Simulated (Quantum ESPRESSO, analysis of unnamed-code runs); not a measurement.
# V_Cl-V_Cl (F2 centre) in LiCl (Fm-3m): configuration coordinates (+1/0) (Quantum ESPRESSO), part 2 of 2

How strongly does a change of charge (+1/0) at V_Cl-V_Cl (F2 centre) couple to the lattice of LiCl (Fm-3m)? Model: a cell of 64 host atoms with 2 Cl taken out.

Quantum ESPRESSO 7.5; Quantum ESPRESSO plane-wave DFT, PBE, GBRV 1.5 PBE potentials; two charge states of a defect supercell and the line between their minima.

So far: Starting point; Relaxation at charge +1.

### 3. Relaxation at charge 0

Level of this step: Quantum ESPRESSO plane-wave DFT, PBE, GBRV 1.5 PBE potentials; relaxation of all atoms of a defect supercell at fixed charge in a uniform background (Quantum ESPRESSO).

The state with one electron more starts from the ideal cell with other random displacements.

Contents of pw.in:

```
&CONTROL
  calculation = 'relax'
  prefix = 'pwscf'
  outdir = './tmp'
  pseudo_dir = './pseudo'
  tprnfor = .true.
  disk_io = 'low'
  nstep = 90
  forc_conv_thr = 0.00047
  etot_conv_thr = 0.0001
/
&SYSTEM
  ibrav = 0
  nat = 62
  ntyp = 2
  ecutwfc = 45
  ecutrho = 360
  nbnd = 161
  occupations = 'smearing'
  smearing = 'fd'
  degauss = 0.00073499
  nosym = .true.
/
&ELECTRONS
  conv_thr = 6d-08
  electron_maxstep = 100
  mixing_beta = 0.5
/
&IONS
  ion_dynamics = 'bfgs'
/
ATOMIC_SPECIES
Li     6.9400 li_pbe_v1.4.uspp.F.UPF
Cl    35.4500 cl_pbe_v1.4.uspp.F.UPF
CELL_PARAMETERS bohr
  19.4592724674    0.0000000000    0.0000000000
   0.0000000000   19.4592724674    0.0000000000
   0.0000000000    0.0000000000   19.4592724674
ATOMIC_POSITIONS bohr
Li     0.0412512186    0.0075654054    0.0001603527
Li    -0.0027028143    4.8771832480    4.8527431895
[... 8 atom lines left out ...]
Li     4.8623348168    4.8604765581    9.7123116729
[... 6 atom lines left out ...]
Li     4.8205116754    9.7192415127    4.8556638023
[... 1 atom line left out ...]
Cl     0.0182535368    9.7182340491    4.8750693962
[... 11 atom lines left out ...]
Li     9.7358848700    4.8741261141    4.9401656872
[... 18 atom lines left out ...]
Cl     9.6952470901    9.7065175569    4.8633536510
[... 10 atom lines left out ...]
Cl    14.5969320558   14.5918613120   14.5769708163
K_POINTS gamma
```

The run is started by

```bash
$ OMP_NUM_THREADS=1 mpirun -n 4 pw.x -in pw.in > pw.out
```

Output:

```text
[shortened: banners, details of potentials and solvers, and blank lines are left out]
[banner, memory and clock lines left out]
     gamma-point specific algorithms are used
     one sub-group per band group will be used
     bravais-lattice index     =            0
     lattice parameter (alat)  =      19.4593  a.u.
     unit-cell volume          =    7368.5120 (a.u.)^3
     number of atoms/cell      =           62
     number of atomic types    =            2
     number of electrons       =       306.00
     number of Kohn-Sham states=          161
     kinetic-energy cutoff     =      45.0000  Ry
     charge density cutoff     =     360.0000  Ry
     scf convergence threshold =      6.0E-08
     mixing beta               =       0.5000
     number of iterations used =            8  plain     mixing
     energy convergence thresh.=      1.0E-04
     force convergence thresh. =      4.7E-04
     Exchange-correlation=  SLA  PW   PBX  PBC
                           (   1   4   3   4   0   0   0)
     nstep                     =           90
     crystal axes: (cart. coord. in units of alat)
               a(1) = (   1.000000   0.000000   0.000000 )
               a(2) = (   0.000000   1.000000   0.000000 )
               a(3) = (   0.000000   0.000000   1.000000 )
     PseudoPot. # 1 for Li read from file:
     li_pbe_v1.4.uspp.F.UPF
     Pseudo is Ultrasoft, Zval =  3.0
     PseudoPot. # 2 for Cl read from file:
     cl_pbe_v1.4.uspp.F.UPF
     Pseudo is Ultrasoft + core correction, Zval =  7.0
[...]
atomic species   valence    mass     pseudopotential
     Li                3.00     6.94000     Li( 1.00)
[...]
Total force =     0.002342     Total SCF correction =     0.000020
[...]
number of scf cycles    =  21
     number of bfgs steps    =  20
     energy             old  =   -1469.7547182532 Ry
     energy             new  =   -1469.7547295567 Ry
     CASE: energy            _new < energy            _old
     new trust radius        =       0.0046622052 bohr
[...]
ATOMIC_POSITIONS (bohr)
Li               0.0171256303        0.0294303029        0.0245607056
[...]
Self-consistent Calculation
     iteration #  1     ecut=    45.00 Ry     beta= 0.50
     total energy              =   -1469.75474351 Ry
     estimated scf accuracy    <       0.00000345 Ry
     iteration #  2     ecut=    45.00 Ry     beta= 0.50
[...]
total energy              =   -1469.75474497 Ry
     estimated scf accuracy    <          1.8E-09 Ry
     iteration #  7     ecut=    45.00 Ry     beta= 0.50
[...]
k = 0.0000 0.0000 0.0000 ( 18765 PWs)   bands (ev):
   -42.3704 -42.3636 -42.3334 -42.3296 -42.3270 -42.3248 -42.3236 -42.3234
[...]
the Fermi energy is     5.9728 ev
!    total energy              =   -1469.75474497 Ry
     estimated scf accuracy    <          4.8E-10 Ry
[...]
convergence has been achieved in   7 iterations
     Forces acting on atoms (cartesian axes, Ry/au):
     atom    1 type  1   force =     0.00004310   -0.00003958   -0.00008239
[...]
Total force =     0.001978     Total SCF correction =     0.000078
[...]
bfgs converged in  22 scf cycles and  21 bfgs steps
[...]
End of BFGS Geometry Optimization
     Final energy             =   -1469.7547449685 Ry
[...]
ATOMIC_POSITIONS (bohr)
Li               0.0171256303        0.0294303029        0.0245607056
```

Relaxation path:

```tsv
step	energy less that of the first step (eV)
0	0.0000
1	-0.0096
2	-0.0195
3	-0.0334
4	-0.0515
5	-0.0730
6	-0.0922
7	-0.0981
8	-0.1015
9	-0.1064
10	-0.1144
11	-0.1244
12	-0.1295
13	-0.1303
14	-0.1312
15	-0.1322
16	-0.1330
17	-0.1338
18	-0.1346
19	-0.1348
20	-0.1349
21	-0.1351
```

The atoms that moved most (Å):

```tsv
atom	dx	dy	dz	length
Li27	-0.026	0.128	-0.032	0.135
Li26	-0.008	0.002	0.126	0.127
Li24	0.016	-0.082	-0.092	0.124
Li4	0.009	0.014	-0.121	0.122
Cl51	0.095	0.043	-0.026	0.108
Li55	-0.006	-0.077	-0.073	0.106
Li3	0.007	-0.096	0.045	0.106
Cl20	-0.086	0.036	-0.037	0.101
```

Levels next to the filling edge at the end (bands from 1, the run's own zero):

```tsv
spin	band	energy (eV)	filled by count
both	149	0.966	yes
both	150	1.134	yes
both	151	1.154	yes
both	152	1.156	yes
both	153	5.500	yes
both	154	6.325	no
both	155	7.640	no
both	156	8.004	no
both	157	8.008	no
both	158	8.038	no
```

From the first step to the last the energy fell by 0.135 eV, and the largest move was 0.13 Å (Li27).

### 4. Single points along the line

The straight line between the two minima reduces the change of structure to one coordinate; points past both ends test how harmonic the wells are.

R(λ) = R₀ + λ (R₁ − R₀), centre of mass held: λ = 0 is the minimum of charge 0, λ = 1 that of charge +1. One of the runs, charge +1 at λ = 0:

Contents of pw.in:

```
&CONTROL
  calculation = 'scf'
  prefix = 'pwscf'
  outdir = './tmp'
  pseudo_dir = './pseudo'
  tprnfor = .true.
  disk_io = 'low'
/
&SYSTEM
  ibrav = 0
  nat = 62
  ntyp = 2
  ecutwfc = 45
  ecutrho = 360
  nbnd = 161
  occupations = 'smearing'
  smearing = 'fd'
  degauss = 0.00073499
  nspin = 2
  starting_magnetization(1) = 0.1667
  starting_magnetization(2) = 0.0714
  tot_magnetization = 1
  tot_charge = 1
  nosym = .true.
/
&ELECTRONS
  conv_thr = 6d-08
  electron_maxstep = 100
  mixing_beta = 0.3
  startingpot = 'file'
  startingwfc = 'file'
/
ATOMIC_SPECIES
Li     6.9400 li_pbe_v1.4.uspp.F.UPF
Cl    35.4500 cl_pbe_v1.4.uspp.F.UPF
CELL_PARAMETERS bohr
  19.4592724674    0.0000000000    0.0000000000
   0.0000000000   19.4592724674    0.0000000000
   0.0000000000    0.0000000000   19.4592724674
ATOMIC_POSITIONS bohr
Li     0.0171256303    0.0294303029    0.0245607056
Li     0.0278860599    4.9951907790    4.9887609989
[... 8 atom lines left out ...]
Li     4.8634826347    4.9671982048    9.5934222413
[... 6 atom lines left out ...]
Li     4.8619013318    9.5949571369    4.9648370389
[... 5 atom lines left out ...]
Li    -0.0088096563    9.6008344233    9.5942934592
[... 7 atom lines left out ...]
Li     9.6883919060    4.9995679185    4.9954528214
[... 22 atom lines left out ...]
Li     9.7382942024    9.6013725211    9.5979556171
[... 6 atom lines left out ...]
Cl    14.5981011794   14.5820330374   14.5758563417
K_POINTS gamma
```

Output:

```text
[shortened: banners, details of potentials and solvers, and blank lines are left out]
[banner, memory and clock lines left out]
     gamma-point specific algorithms are used
     one sub-group per band group will be used
     bravais-lattice index     =            0
     lattice parameter (alat)  =      19.4593  a.u.
     unit-cell volume          =    7368.5120 (a.u.)^3
     number of atoms/cell      =           62
     number of atomic types    =            2
     number of electrons       =       305.00 (up: 153.00, down: 152.00)
     number of Kohn-Sham states=          161
     kinetic-energy cutoff     =      45.0000  Ry
     charge density cutoff     =     360.0000  Ry
     scf convergence threshold =      6.0E-08
     mixing beta               =       0.3000
     number of iterations used =            8  plain     mixing
     Exchange-correlation=  SLA  PW   PBX  PBC
                           (   1   4   3   4   0   0   0)
     crystal axes: (cart. coord. in units of alat)
[...]
total energy              =   -1471.60162676 Ry
     estimated scf accuracy    <      10.45621860 Ry
     total magnetization       =     1.00 Bohr mag/cell
[...]
iteration # 12     ecut=    45.00 Ry     beta= 0.30
[...]
k = 0.0000 0.0000 0.0000 ( 18765 PWs)   bands (ev):
   -42.7242 -42.7203 -42.5651 -42.5644 -42.5626 -42.5595 -42.4462 -42.4443
[...]
k = 0.0000 0.0000 0.0000 ( 18765 PWs)   bands (ev):
   -42.6732 -42.6696 -42.5570 -42.5560 -42.5550 -42.5506 -42.4431 -42.4412
[...]
the spin up/dw Fermi energies are     5.3519    2.1402 ev
!    total energy              =   -1470.15711283 Ry
     estimated scf accuracy    <       0.00000002 Ry
[...]
total magnetization       =     1.00 Bohr mag/cell
     absolute magnetization    =     1.02 Bohr mag/cell
     convergence has been achieved in  12 iterations
     Forces acting on atoms (cartesian axes, Ry/au):
     atom    1 type  1   force =    -0.00201149   -0.00155743   -0.00159927
[...]
Total force =     0.065711     Total SCF correction =     0.000345
```

Energies over each state's relaxed minimum (eV):

```tsv
λ	Q (amu½ Å)	charge +1	charge 0
-0.4	-0.810	0.8226	0.0571
0	0.000	0.4124	0.0000
0.5	1.013	0.0997	0.0811
1	2.026	0.0000	0.3150
1.4	2.837	0.0690	0.6031
```

### 5. Configuration-coordinate diagram

Each curve is fitted by a parabola E = ½ Ω² Q² through its minimum; S = relaxation energy / ħΩ.

ΔQ = 2.026 amu½ Å, ΔR = 0.559 Å, modal mass 13.1 amu.

```tsv
state	ħΩ (meV)	relaxation energy (eV)	S	largest miss (meV)
charge +1	29.2	0.412	14.14	5.6
charge 0	25.1	0.315	12.54	7.6
```

### 6. What came out

* ΔQ: 2.03 amu½ Å
* relaxation energy of charge plus 1: 0.41 eV
* relaxation energy of charge 0: 0.31 eV
* Huang–Rhys factor of charge 0: 12.5

The change of charge moves the atoms by ΔQ = 2.03 amu½ Å, and the cell's lattice takes up 0.41 eV (charge +1) and 0.31 eV (charge 0). From the minimum of charge 0 to that of charge +1 the largest moves are 0.15 to 0.21 Å, by 6 Li atoms, 1.7 to 3.1 Å from the defect's centre. These are differences at fixed charge from uncorrected cell energies; ions beyond the cell can't answer, so in an ionic host they are too small. No level is placed here, since that needs the host's edges and a correction. Limits: one start from small random displacements, which can miss a deeper distorted minimum; one cell of 62 atoms at the zone centre, images 10.3 Å apart; that one point can miss the host's band edges, so a level near an edge may be bound by the sampling alone; PBE makes the gap too small and tends to spread out bound carriers.

[Logs are printed without paths, hosts, clocks, repeated set-up lines and the standing remarks that a program may print on its own settings, such as how far it seeks lower states.]

[Hosts, paths, dates, database ids (printed as entryN), source tags and the programs' standing remarks are cut or masked in the printed files.]
